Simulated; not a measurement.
## Pb in Ag(111), 2x2: scattering by a point defect

The cell holds 44 atoms: 43 Ag and 1 Pb. Cell: a = 5.779 Å, b = 5.779 Å, c = 26.004 Å, α = 86.8°, β = 93.2°, γ = 120.0°. It derives from Ag. Regions: lead, 24 atoms (24 Ag); scattering region, 20 atoms (19 Ag and 1 Pb). The structure is stacked along c, and the current runs across the ab planes.

| Item | Value |
| --- | --- |
| method | plane-wave DFT, PBE, PAW files; ballistic transport by layer matching (Landauer), zero bias; PAW set soft_1 (and 1 further level or step) |
| program | unnamed code |
| settings of one run | cutoff 420 eV, 4×4×1 k-mesh, Fermi-Dirac occupations, smearing width 0.1 eV, face Ag(111), defect Pb, site substitutional, lateral cell 2x2, PAW set soft 1 |
| cost | 1 run, 6.7 min in all on 4 threads of Arm Neoverse V1, shared host (the runs of this entry) |
| notes | This run has no spin polarisation although its electron count is odd. Spin-orbit coupling is left out, which matters for Pb. |
| share of channels that pass, rigid | 0.882 |
| area resistance, rigid | 0.155 fΩ m² |
| resistivity per at.% from the area resistance, times 3/4, rigid | 1.98 µΩ cm |

The plane of defects adds 0.16 fΩ m². Scaled to one atomic per cent that is 2.6 µΩ cm as it stands and 2.0 with the factor 3/4 for isotropic scattering on a spherical Fermi surface. These are rough estimates of the dilute value, not bounds. One Pb in each 2x2 cell reflects 12 % of the lead's channels.

[Hosts, paths, dates, database ids (printed as entryN), source tags and the programs' standing remarks are cut or masked in the printed files.]
